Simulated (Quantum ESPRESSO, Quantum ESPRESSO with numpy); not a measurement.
```json
{"subject": "Carriers in LiLaO2 (invented, CuAu-ordered zincblende type)", "lattice_ang": [[3.9863, 0.0, 0.0], [0.0, 3.9863, 0.0], [0.0, 0.0, 3.5184]], "atoms": [["Li", 0.0, 0.0, 0.0], ["La", 0.5, 0.5, 0.5], ["O", 0.0, 0.5, 0.1458], ["O", 0.5, 0.0, 0.8542]], "method": "DFT PBE, scalar-relativistic, plane waves, GBRV ultrasoft pseudopotentials", "program": "Quantum ESPRESSO 7.5 and Quantum ESPRESSO with numpy post-processing", "settings_of_one_run": "cutoff 45 Ry, 6×6×6 k-mesh, fixed occupations, SCF threshold 1.00e-11 Ry", "cost": "8 runs, 5.8 min in all on 4 MPI ranks of Intel Xeon Platinum 8559C (Emerald Rapids), shared host (the runs of this entry)", "notes": "The structure was built from a prototype and need not be the compound’s stable phase. Semilocal functionals usually give gaps that are too small, and light masses that are too light along with them. Spin–orbit coupling is left out, which can shift and split bands of the heavier elements. The structure was built on a prototype and is not known to exist; its stability against other structures was not tested.", "results": {"gap": "3.322 eV, indirect", "valence_band_maximum": "Γ–M at 0.68", "conduction_band_minimum": "Γ", "electron_masses_m": "0.536, 0.932, 0.932", "hole_masses_m": "2.87, 3.84, 9.03", "hole_valleys": "4", "seebeck_coefficient_at_300_k_n_type_1e19_cm_minus3_x_y_z": "-269, -269, -272 µV/K", "seebeck_coefficient_at_300_k_p_type_1e19_cm_minus3_x_y_z": "630, 630, 656 µV/K"}}
```

[Launcher and loader lines and one remark on files are left out of these logs.]

[Logs are printed without paths, hosts, clocks, repeated set-up lines and the standing remarks that a program may print on its own settings, such as how far it seeks lower states.]

[Hosts, paths, dates, database ids (printed as entryN), source tags and the programs' standing remarks are cut or masked in the printed files.]
